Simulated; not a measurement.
# B2IrRh (built on the sites of a database entry of BRh): heat capacity C_V against temperature, fitted and tested on a withheld row

System: B2IrRh (built on the sites of a database entry of BRh), 2 B, 1 Rh and 1 Ir in the cell, space group P-6m2. Cell as run: a = 3.411, b = 3.411, c = 4.032 Å, angles 90.0, 90.0, 120.0°, 4 atoms. From the study “B2IrRh (built on the sites of a database entry of BRh): phonons and vibrational spectra”.

Method: DFT PBEsol, scalar-relativistic, plane waves, PAW. Settings shared by all rows: cutoff 420 eV, 15×15×12 k-mesh, 3×3×4 q-mesh, Methfessel-Paxton occupations, smearing width 0.2 eV. The program's warnings: phonon interpolation lacks quadrupole term. Spin-orbit coupling is left out, which can matter for the heavy elements here. The starting cell was built on a prototype and not taken from a measurement, so the phase need not exist. These are harmonic frequencies at zero temperature: anharmonic shifts, linewidths and thermal expansion are left out.

Harmonic thermodynamic functions per atom, from the density of states. Interpolated from a 3×3×4 q mesh.

Computed values, one withheld:

```
temperature (K)  heat capacity C_V (J/mol-atom/K)
              0                              0.00
             50                              3.31
            100                              8.94
            200                             16.07
            300                             19.86
            400                                 ?
            500                             22.80
            600                             23.41
            700                             23.80
            800                             24.06
            900                             24.24
           1000                             24.37
```

**Question.** Fit the rows given and predict the heat capacity C_V at temperature = 400 K.

**Law.** At high temperature the harmonic heat capacity approaches 3R as C_V = 3R (1 − Θ²/20T² + b/T⁴), a parabola in 1/T², with Θ the second-moment Debye temperature. Only rows above 0.85 × 3R are used. In symbols, C_V = c0 + c1 w + c2 w², w = 10⁴/T², with heat capacity C_V in J/mol-atom/K.

**Fit.** Least squares on 6 rows gives c0 = 24.947, c1 = -58.8928 and c2 = 130.167.

```
temperature (K)         w  computed     fit  computed − fit
            500      0.04     22.80  22.800           0.000
            600  0.027778     23.41  23.412          -0.002
            700  0.020408     23.80  23.799           0.001
            800  0.015625     24.06  24.059           0.001
            900  0.012346     24.24  24.240           0.000
           1000      0.01     24.37  24.371          -0.001
```

The intercept, 24.95, stands against 3R = 24.94 J/(mol K). From the linear term, Θ = √(−20 × 10⁴ c1 / c0) = 687 K.

**Prediction.** At temperature = 400 K, w = 0.0625, so the law predicts 21.775 J/mol-atom/K. The computed value is 21.77 J/mol-atom/K, within one unit of its last digit of the prediction. The row lies beyond the fitted rows, so this is an extrapolation. The miss is of the size of the rounding of the printed values.

Run time: 12 min on 8 threads of AMD EPYC 7B13 (Zen 3), shared host (DFPT phonons, PBEsol, B2IrRh, 4 atoms, k-mesh 15×15×12, cutoff 420 eV, q-mesh 3×3×4).

[Logs are printed without paths, hosts, clocks, repeated set-up lines and the standing remarks that a program may print on its own settings, such as how far it seeks lower states.]

[Hosts, paths, dates, database ids (printed as entryN), source tags and the programs' standing remarks are cut or masked in the printed files.]
